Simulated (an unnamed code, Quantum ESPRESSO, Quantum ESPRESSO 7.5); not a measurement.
# honeycomb GeSe, layer by layer

Wanted: polarisability and band edges of honeycomb GeSe, layer by layer.

Method: plane-wave DFT, PBE, SG15 norm-conserving pseudopotentials (geometry by the unnamed code with PAW datasets; geometry under PBE and PBE-D3(BJ)), in Quantum ESPRESSO 7.5.

### Step 1. Set-up

The cell holds 2 atoms: 1 Se and 1 Ge. Its edges and angles: a = 3.670 Å, b = 3.670 Å, c = 18.450 Å, α = 90.0°, β = 90.0°, γ = 120.0°. It derives from GeSe. Vacuum lies along c.

This sheet is a model structure: its symmetry is held, and its stability is not tested here.

### Step 2. Geometry from the unnamed code, 1 layer

A relaxation in the unnamed code fixes the structure of this slab for the runs on it.

The input, input.yaml:

```yaml
crystal:
  lattice:
    - [3.67, 0.0, 0.0]
    - [-1.835, 3.1783132319, 0.0]
    - [0.0, 0.0, 18.45]
  atoms:
    - { symbol: Se, position: [0.6666666667, 0.3333333333, 0.460704607] }
    - { symbol: Ge, position: [0.3333333333, 0.6666666667, 0.539295393] }
kpoints:
  mp_grid: { grid: [12, 12, 1] }
hamiltonian:
  xc: pbe
scf:
  occupations: { method: fermi_dirac, width: 0.05 }
  convergence: { dr2_threshold: 1.0e-08 }
efield:
  axis: 3
  dipole_correction: true
  ramp_position: 0.97
  ramp_width: 0.04
relax:
  f_tol: 0.01
  cell: { fix: [c, alpha, beta] }
output:
  write_potential: true
  write_density: true
  volumetric_format: npy
```

Launch:

```bash
dft run input.yaml --threads 4 --pin off --max-ram 16384MiB --backend cpu --events-out ev --progress --plain --runs-dir out
```

Numbers of over 12 decimals in the logs are rounded to 6 here.

Log:

```text
Warning: relax.cell: scf.convergence.dr2_threshold = 1e-8 eV is looser than the 2e-10 eV advised for a relaxation that steers and ends on the stress (1e-10 eV for each atom of the cell: 2). What an SCF threshold leaves in a stress goes as its square root, and in the free energy as the threshold itself, and one threshold admits the most on a small cell: [figures from the program's tests cut] Set scf.convergence.dr2_threshold to 2e-10 eV or tighter. The threshold is an SCF's pass mark: one that does not reach it within its budget of iterations ends unconverged, or closes short of it on a stop that the run arms, and scf.convergence.dr2_threshold's page says what that costs each kind of run
Engine: dft, aarch64-unknown-linux-gnu
Pseudopotentials: kind: paw
Pseudopotential: Se, paw, valence charge 16, recommended cutoff 420 eV (normal), Se.paw
Pseudopotential: Ge, paw, valence charge 14, recommended cutoff 420 eV (normal), Ge.paw
Functional definition: PBE
  parameter kappa = 0.804
  parameter beta = 0.066725
  exchange = pbe_x(kappa = kappa, mu = beta*pi^2/3)
  correlation = pbe_c(beta = beta)
Crystal: 2 atoms, lattice volume = 215.208 Å³
Basis set: ecut = 420 eV, 4189 PW (Γ), exchange–correlation on 50×50×250 points (8 copies of the dense FFT grid, shifted against one another)
Bands: 19, of which v1, the nominal top of the filled ones, is band 15 counted from 1 (14 counted from 0)
Symmetry: 6 space group operations
Space group: P3m1 (ITA 156), of the structure as read, at distance tolerance 6.0e-5 Å
k-points: 19 of 144 (time reversal used)
Non-local potential: Se, projectors of the file, l = 0: 2, l = 1: 2, l = 2: 3, l = 3: 1
Non-local potential: Ge, projectors of the file, l = 0: 2, l = 1: 2, l = 2: 3, l = 3: 1
PAW form: soft (Blöchl's): semilocal exchange-correlation on the pseudo side does not see the compensation charge
PAW one-centre angular grid: Se, 590 points (default); XC on 64 Gauss nodes
PAW one-centre angular grid: Ge, 590 points (default); XC on 64 Gauss nodes
Initial density: superposition of atomic densities (neutral atoms: chi_scale 0, normalization atom), corrected by the library's trained network
Initial wavefunctions: pseudopotential atomic-orbital guess
Functional: x = pbe(κ = 0.804, μ = 0.219515), c = pbe(β = 0.066725)
SCF iter   1: F=—  HF=-9764.437055 eV  |F-HF|=—  |Δ(HF+E_count)|=         —  Δρ=9.73e-4  dr2=5.54e-3  ethr=1.77e-3  p=0.065 e·Å  D=5.43e-2 V/Å  ΔV_dip=-1.00 eV  dr2_dipole=2.20e-3  V_vac-E_F(+/−)=4.25/5.25 eV  ⟨swp⟩=6.9  Hψ=1942  notcnv=0
efield: sawtooth ramp at fractional position 0.9700 (set: `efield.ramp_position`, or a place that a band, a saddle search or an elastic batch's reference lends), width 0.0400; the density the first Hamiltonian is built on has a dipole p = 0.065 e·Å; the dipole correction subtracts the counter field D = 5.43e-2 V/Å, which shifts the + side's vacuum level by -1.00 eV against the − side's; the planar-averaged density in the ramp window peaks in size at 3.1e-5 e/Å³
preconditioner: auto → none  [insulator: Δε(μ)=2.321 eV  Ē_g=9.436 eV  σ=0.050 eV  W_gap=1.00  n_scr=10 (ndim 8)  ℏωp=8.0 eV  f_vac=0.719  D(μ)=0.00/eV (n_scr^D=0)  ε∞_Penn≈1.7]
SCF iter   2: F=—  HF=-9764.440465 eV  |F-HF|=—  |Δ(HF+E_count)|=   3.41e-3  Δρ=1.34e-3  dr2=2.56e-2  ethr=1.85e-5  p=0.028 e·Å  D=2.38e-2 V/Å  ΔV_dip=-0.44 eV  dr2_dipole=4.04e-3  V_vac-E_F(+/−)=4.49/4.93 eV  ⟨swp⟩=3.2  Hψ=779  notcnv=0
SCF iter   3: F=—  HF=-9764.437791 eV  |F-HF|=—  |Δ(HF+E_count)|=   2.67e-3  Δρ=6.10e-4  dr2=4.94e-3  ethr=1.85e-5  p=0.047 e·Å  D=3.98e-2 V/Å  ΔV_dip=-0.73 eV  dr2_dipole=1.59e-3  V_vac-E_F(+/−)=4.34/5.07 eV  ⟨swp⟩=2.9  Hψ=772  notcnv=0
SCF iter   4: F=—  HF=-9764.437334 eV  |F-HF|=—  |Δ(HF+E_count)|=   4.57e-4  Δρ=2.13e-4  dr2=3.18e-4  ethr=1.65e-5  p=0.037 e·Å  D=3.10e-2 V/Å  ΔV_dip=-0.57 eV  dr2_dipole=1.09e-4  V_vac-E_F(+/−)=4.38/4.95 eV  ⟨swp⟩=1.7  Hψ=388  notcnv=0
SCF iter   5: F=—  HF=-9764.437416 eV  |F-HF|=—  |Δ(HF+E_count)|=   8.28e-5  Δρ=5.58e-5  dr2=1.10e-5  ethr=1.06e-6  p=0.032 e·Å  D=2.73e-2 V/Å  ΔV_dip=-0.50 eV  dr2_dipole=2.58e-6  V_vac-E_F(+/−)=4.40/4.90 eV  ⟨swp⟩=2.0  Hψ=433  notcnv=0
SCF iter   6: F=—  HF=-9764.437446 eV  |F-HF|=—  |Δ(HF+E_count)|=   3.00e-5  Δρ=9.07e-6  dr2=1.74e-7  ethr=3.66e-8  p=0.032 e·Å  D=2.66e-2 V/Å  ΔV_dip=-0.49 eV  dr2_dipole=5.14e-10  V_vac-E_F(+/−)=4.40/4.89 eV  ⟨swp⟩=2.0  Hψ=495  notcnv=0
SCF iter   7: F=—  HF=-9764.437439 eV  |F-HF|=—  |Δ(HF+E_count)|=   7.94e-6  Δρ=2.92e-6  dr2=1.73e-8  ethr=5.82e-10  p=0.032 e·Å  D=2.66e-2 V/Å  ΔV_dip=-0.49 eV  dr2_dipole=2.94e-11  V_vac-E_F(+/−)=4.40/4.89 eV  ⟨swp⟩=2.3  Hψ=653  notcnv=0
SCF iter   8: F=-9764.437439 eV  HF=-9764.437439 eV  |F-HF|=2.36e-9  |Δ(HF+E_count)|=   3.07e-8  Δρ=5.27e-7  dr2=7.53e-10  ethr=3.33e-11  p=0.032 e·Å  D=2.66e-2 V/Å  ΔV_dip=-0.49 eV  dr2_dipole=6.62e-13  V_vac-E_F(+/−)=4.40/4.89 eV  ⟨swp⟩=8.2  Hψ=1950  notcnv=0
SCF 1 converged in 8 iterations: F = -9764.437439 eV  dr2 = 7.53e-10
  greatest PAW one-centre occupation: 1.000 electrons in one spin orbital (limit 2), on the Se atom at site 0 (counted from 0), in its partial waves of l = 2
relax step   1: F+E_penalty+E_count = -9764.43743855 eV  Δ(F+E_penalty+E_count) = +0.000e0 eV  max|allowed force component| = 7.665e-2 eV/Å  Δτ_max = 0.0000 Å  P = -0.055 GPa  Ω = 215.208 Å³  fix = [c, alpha, beta]  reactions: c -0.083 GPa  (8 SCF iters, accepted)
Crystal: 2 atoms, lattice volume = 215.537 Å³
Initial density: handed on by an earlier stage of this run
Initial wavefunctions: those handed on with the density
iter 1 solved again at ethr=3.07e-6 eV; its pass at ethr=3.10e-3 eV (dr2=9.21e-4 eV) is discarded
SCF iter   1: F=—  HF=-9764.437506 eV  |F-HF|=—  |Δ(HF+E_count)|=         —  Δρ=3.42e-4  dr2=9.22e-4  ethr=3.07e-6  p=0.032 e·Å  D=2.66e-2 V/Å  ΔV_dip=-0.49 eV  dr2_dipole=1.25e-4  V_vac-E_F(+/−)=4.39/4.88 eV  ⟨swp⟩=1.8  Hψ=1831  notcnv=0
efield: sawtooth ramp at fractional position 0.9700 (set: `efield.ramp_position`, or a place that a band, a saddle search or an elastic batch's reference lends), width 0.0400; the density the first Hamiltonian is built on has a dipole p = 0.032 e·Å; the dipole correction subtracts the counter field D = 2.66e-2 V/Å, which shifts the + side's vacuum level by -0.49 eV against the − side's; the planar-averaged density in the ramp window peaks in size at 1.3e-5 e/Å³
preconditioner: auto → none  [insulator: Δε(μ)=2.293 eV  Ē_g=9.491 eV  σ=0.050 eV  W_gap=1.00  n_scr=10 (ndim 8)  ℏωp=8.0 eV  f_vac=0.719  D(μ)=0.00/eV (n_scr^D=0)  ε∞_Penn≈1.7]
[...]
SCF iter   4: F=—  HF=-9764.437736 eV  |F-HF|=—  |Δ(HF+E_count)|=   1.48e-6  Δρ=3.52e-5  dr2=1.31e-6  ethr=2.28e-7  p=0.031 e·Å  D=2.59e-2 V/Å  ΔV_dip=-0.48 eV  dr2_dipole=1.77e-8  V_vac-E_F(+/−)=4.41/4.89 eV  ⟨swp⟩=2.1  Hψ=425  notcnv=0
SCF iter   5: F=—  HF=-9764.437725 eV  |F-HF|=—  |Δ(HF+E_count)|=   1.04e-5  Δρ=6.01e-6  dr2=4.54e-8  ethr=4.36e-9  p=0.031 e·Å  D=2.58e-2 V/Å  ΔV_dip=-0.48 eV  dr2_dipole=2.46e-10  V_vac-E_F(+/−)=4.41/4.88 eV  ⟨swp⟩=2.1  Hψ=454  notcnv=0
SCF iter   6: F=-9764.437725 eV  HF=-9764.437725 eV  |F-HF|=7.64e-10  |Δ(HF+E_count)|=   6.22e-9  Δρ=1.19e-6  dr2=1.46e-9  ethr=3.33e-11  p=0.031 e·Å  D=2.58e-2 V/Å  ΔV_dip=-0.48 eV  dr2_dipole=1.36e-11  V_vac-E_F(+/−)=4.41/4.88 eV  ⟨swp⟩=8.3  Hψ=1985  notcnv=0
SCF 3 converged in 6 iterations: F = -9764.437725 eV  dr2 = 1.46e-9
relax step   3: F+E_penalty+E_count = -9764.43772516 eV  Δ(F+E_penalty+E_count) = -2.866e-4 eV  max|allowed force component| = 1.192e-3 eV/Å  Δτ_max = 0.0037 Å  P = -0.006 GPa  Ω = 215.235 Å³  energy of the carried Pulay correction = -7.170e-7 eV  fix = [c, alpha, beta]  reactions: c -0.001 GPa  (6 SCF iters, accepted)
Initial wavefunctions: pseudopotential atomic-orbital guess (no wavefunctions were taken with the density)
iter 1 solved again at ethr=1.58e-7 eV; its pass at ethr=3.10e-3 eV (dr2=4.73e-5 eV) is discarded
SCF iter   1: F=—  HF=-9764.436292 eV  |F-HF|=—  |Δ(HF+E_count)|=         —  Δρ=7.24e-5  dr2=2.88e-7  ethr=1.58e-7  p=0.031 e·Å  D=2.58e-2 V/Å  ΔV_dip=-0.48 eV  dr2_dipole=2.57e-8  V_vac-E_F(+/−)=4.41/4.88 eV  ⟨swp⟩=3.4  Hψ=2832  notcnv=0
efield: sawtooth ramp at fractional position 0.9700 (set: `efield.ramp_position`, or a place that a band, a saddle search or an elastic batch's reference lends), width 0.0400; the density the first Hamiltonian is built on has a dipole p = 0.031 e·Å; the dipole correction subtracts the counter field D = 2.58e-2 V/Å, which shifts the + side's vacuum level by -0.48 eV against the − side's; the planar-averaged density in the ramp window peaks in size at 1.4e-5 e/Å³
preconditioner: auto → none  [insulator: Δε(μ)=2.305 eV  Ē_g=9.473 eV  σ=0.050 eV  W_gap=1.00  n_scr=10 (ndim 8)  ℏωp=8.0 eV  f_vac=0.718  D(μ)=0.00/eV (n_scr^D=0)  ε∞_Penn≈1.7]
SCF iter   2: F=—  HF=-9764.437260 eV  |F-HF|=—  |Δ(HF+E_count)|=   9.68e-4  Δρ=3.64e-5  dr2=4.58e-7  ethr=9.61e-10  p=0.031 e·Å  D=2.57e-2 V/Å  ΔV_dip=-0.47 eV  dr2_dipole=1.22e-7  V_vac-E_F(+/−)=4.41/4.88 eV  ⟨swp⟩=3.1  Hψ=677  notcnv=0
SCF iter   3: F=—  HF=-9764.437487 eV  |F-HF|=—  |Δ(HF+E_count)|=   2.27e-4  Δρ=2.58e-5  dr2=8.29e-7  ethr=9.61e-10  p=0.031 e·Å  D=2.59e-2 V/Å  ΔV_dip=-0.48 eV  dr2_dipole=1.46e-7  V_vac-E_F(+/−)=4.41/4.88 eV  ⟨swp⟩=2.4  Hψ=444  notcnv=0
SCF iter   4: F=—  HF=-9764.437672 eV  |F-HF|=—  |Δ(HF+E_count)|=   1.85e-4  Δρ=9.93e-6  dr2=1.08e-8  ethr=9.61e-10  p=0.031 e·Å  D=2.58e-2 V/Å  ΔV_dip=-0.48 eV  dr2_dipole=1.04e-9  V_vac-E_F(+/−)=4.41/4.88 eV  ⟨swp⟩=2.7  Hψ=506  notcnv=0
iter 5 met the thresholds in force, and the SCF goes on: an eigenvalue changes by 3.64 meV, over its tolerance of 3.16 meV (output.eigenvalues, Limitations)
SCF iter   5: F=-9764.437725 eV  HF=-9764.437715 eV  |F-HF|=9.65e-6  |Δ(HF+E_count)|=   4.37e-5  Δρ=3.34e-6  dr2=4.14e-9  ethr=3.33e-11  p=0.031 e·Å  D=2.58e-2 V/Å  ΔV_dip=-0.48 eV  dr2_dipole=5.28e-12  V_vac-E_F(+/−)=4.41/4.88 eV  ⟨swp⟩=13.6  Hψ=2428  notcnv=0
SCF iter   6: F=-9764.437725 eV  HF=-9764.437723 eV  |F-HF|=2.02e-6  |Δ(HF+E_count)|=   7.66e-6  Δρ=1.07e-6  dr2=8.86e-10  ethr=1.38e-11  p=0.031 e·Å  D=2.58e-2 V/Å  ΔV_dip=-0.48 eV  dr2_dipole=4.52e-12  V_vac-E_F(+/−)=4.41/4.88 eV  ⟨swp⟩=8.4  Hψ=2179  notcnv=0
SCF 4 converged in 6 iterations: F = -9764.437725 eV  dr2 = 8.86e-10
relax step   4: F+E_penalty+E_count = -9764.43772516 eV  Δ(F+E_penalty+E_count) = +7.758e-9 eV  max|allowed force component| = 1.180e-3 eV/Å  Δτ_max = 0.0000 Å  P = -0.006 GPa  Ω = 215.235 Å³  fix = [c, alpha, beta]  reactions: c -0.001 GPa  stress off target by 8.46e-3 GPa on what of the cell is left free  SCF on the basis re-selected at this cell (its energy is not comparable with the rows above)  (6 SCF iters)
basis re-selected at this cell: Δ(F+E_penalty+E_count) = +7.758e-9 eV, ΔP = +0.000 GPa vs the last step (what re-selecting the basis moved, of the pressure what is left beyond the Pulay correction that the steps carried, after the strain that the cell walked since its last selection, with what the two solves' SCF thresholds leave and, on support functions, any second-order correction that the steps lacked; it is no m [...]
WARN: The input density's exchange-correlation potential varies sharply where the density is thin. Do not read a vacuum level from v_tot or v_xc, or from such a field of the output density. On a cell that repeats whose density bears no net charge and no dipole along the vacuum's axis use v_es (v_loc + v_h of the components); under efield.dipole_correction with no amplitude use v_es + v_field, which holds any external [...]
SCF converged after 6 iterations
an eigenvalue changed by more than its tolerance at an iteration that met the thresholds in force, so the SCF went on 1 time: the last check found none over its tolerance
Free energy (F): -9764.437725 eV
Harris-Foulkes:  -9764.437723 eV  (|F-HF|=2.02e-6)
Internal energy: -9764.437725 eV  (E = F + TS)
E sigma→0 (E₀):  -9764.437725 eV
Fermi energy:    -1.736315 eV
Dipole field:    D = 0.025822 V/Å  (p = 0.030715 e·Å, saw-weighted, corrected)
Work function:   Φ+ = 4.4081 eV   Φ− = 4.8845 eV
Levels:          The Fermi level and band energies are counted from a zero that moves with the ramp; work functions are not
--- Per-component energies (eV) ---
  E_band       = -837.626296
  E_kinetic    = 226.970055
  E_local      = -19873.846981  (includes V_loc(G=0)·N_el)
  E_nonlocal   = -180.816979
  E_hartree    = 9618.759045
  E_xc         = -178.724034
  E_vxc        = -161.057835  (∫ρ·V_xc dr)
  E_paw        = -3926.964426  (= ΣΔE_a)
  E_vpaw       = -86.291860  (= ΣTr[D̂ρ^β])
  E_aug_tail   = -0.000284  (compensation charges beyond the density's cutoff)
  E_efield     = 0.000397  (sawtooth field / dipole correction)
  E_vefield    = -0.104884  (∫n·V_field dr)
  E_ewald      = 4550.185483
  E_smearing   = -0.000000  (= −TS)
  E_closure    = -0.000000  (closes the sum)
  Σ components = -9764.437725   (vs F -9764.437725, Δ=0.00e0)
--- Forces (eV/Å), atoms counted from 1 ---
  atom   1  Se    -0.00000000     0.00000000     0.00118473
  atom   2  Ge     0.00000000     0.00000000    -0.00117570
  max |Σ_I F_I| component: 9.03e-6 eV/Å
--- Stress (GPa, compression-positive) ---
       -0.008465       0.000000       0.000000
        0.000000      -0.008465       0.000000
        0.000000       0.000000      -0.001213
  P = ⅓ Tr σ = -0.0060 GPa (-0.060 kbar)
--- Band table (eV; the first three rows and the last of 19) ---
  k-point 0: bands = [... 11 lower, -9.2233, -3.1449, -2.9987, -2.9987, -0.4200, 1.6862, 1.6862, 2.3817]
  k-point 1: bands = [... 11 lower, -9.2033, -3.6760, -3.1311, -3.0324, 0.0180, 1.4490, 1.8089, 2.5032]
  k-point 2: bands = [... 11 lower, -9.1785, -4.7121, -3.4511, -2.9624, 0.0696, 1.5482, 2.0543, 2.8425]
  k-point 18: bands = [... 11 lower, -10.0872, -6.5302, -4.9361, -3.8141, -0.3356, 1.6803, 2.3715, 5.6475]
--- Relaxed structure (3 steps of the walk, 2 accepted, 1 SCFs on fresh bases) ---
  F+E_penalty+E_count = -9764.43772516 eV   max|allowed force component| = 1.180e-3 eV/Å   (the final SCF, on the basis selected at the relaxed cell)
  cell:  # Å, volume = 215.2354 Å³
    - [3.670231, 0, 0]
    - [-1.835115, 3.178513, 0]
    - [0, 0, 18.45]
  atoms:
    - { symbol: Se, position: [0.666667, 0.333333, 0.460907] }
    - { symbol: Ge, position: [0.333333, 0.666667, 0.539093] }
```

The job ended after 8 s (4 threads of Arm Neoverse V1, shared host; peak memory 0.5 GiB; 30 s of CPU time).

Little changed from the start: no atom moved by 0.005 Å and no cell edge by 0.1 %.

Read from the output:

```
free energy                                                      : -9764.4377 eV
Fermi energy                                                     : -1.736 eV
gap by band count                                                : 2.305 eV
symmetry operations                                              : 6
dipole along the normal                                          : 0.03071 e·Å
vacuum level at the upper face over a Fermi level inside the gap : 4.408 eV
vacuum level at the lower face over a Fermi level inside the gap : 4.885 eV
```

(Part 1 of 7 ends here.)

[Logs are printed without paths, hosts, clocks, repeated set-up lines and the standing remarks that a program may print on its own settings, such as how far it seeks lower states.]

[Hosts, paths, dates, database ids (printed as entryN), source tags and the programs' standing remarks are cut or masked in the printed files.]

[Maps of the electrostatic potential energy from the unnamed code leave out the sawtooth potential of an applied field or a dipole correction, so their vacuum need not be flat; planar profiles and work functions include it.]
